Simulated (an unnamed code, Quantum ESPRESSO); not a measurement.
Records of electronic-structure calculations.

```
Complex bands of BAs, zinc blende type, lattice constant set to 4.747 Å
1.0
     3.35664    0.00000    0.00000
     0.00000    3.35664    0.00000
     0.00000    0.00000    4.74700
B As
2 2
Direct
  0.00000 0.00000 0.00000
  0.50000 0.50000 0.50000
  0.50000 0.00000 0.25000
  0.00000 0.50000 0.75000
# method: plane-wave DFT, LDA, GBRV ultrasoft pseudopotentials (and 2 further levels or steps)
# program: Quantum ESPRESSO 7.5 and the unnamed code
# settings of one run: cutoff 40 Ry, fixed occupations, nbnd 12, SCF threshold 1.00e-9 Ry, gbrv-lda-1.5 potentials, 8×8×6 k-mesh, mpi ranks 2, pools 2, omp threads 1
# notes: A semilocal gap is too small, often by a third to a half and by more in narrow-gap crystals, so real barriers decay faster. Spin-orbit coupling is left out; depending on the atoms that carry the levels of interest, it can split and shift them by tens to hundreds of meV.
# gap on the SCF mesh: 1.11 eV
# smallest κ at mid-gap among the four k points, at the zone centre: 0.163 Å⁻¹
# peak of the smallest κ in the stop band at the zone centre: 0.189 Å⁻¹
# peak of the smallest κ in the stop band at (1/2, 0): 0.258 Å⁻¹
# peak of the smallest κ in the stop band at (1/4, 0): 0.253 Å⁻¹
# energy of the peak at the zone centre, over the highest filled level: 0.85 eV
# peak at the zone centre by the unnamed code: 0.189 Å⁻¹
```

Measured cost of this study's runs, whether or not they are used above (LDA, BAs, 4 atoms), on shared hosts:

| program | run | k-mesh | cutoff | hardware | wall time |
| --- | --- | --- | --- | --- | --- |
| unnamed code | SCF and transmission | 8×8×6 | 420 eV | 2 threads of Intel Xeon 6975P-C (Granite Rapids) | 4.7 s |

Each time is that of one step. Some steps read the files of earlier runs, which need not all be listed here.

[Logs are printed without paths, hosts, clocks, repeated set-up lines and the standing remarks that a program may print on its own settings, such as how far it seeks lower states.]

[Hosts, paths, dates, database ids (printed as entryN), source tags and the programs' standing remarks are cut or masked in the printed files.]

[Maps of the electrostatic potential energy from the unnamed code leave out the sawtooth potential of an applied field or a dipole correction, so their vacuum need not be flat; planar profiles and work functions include it.]
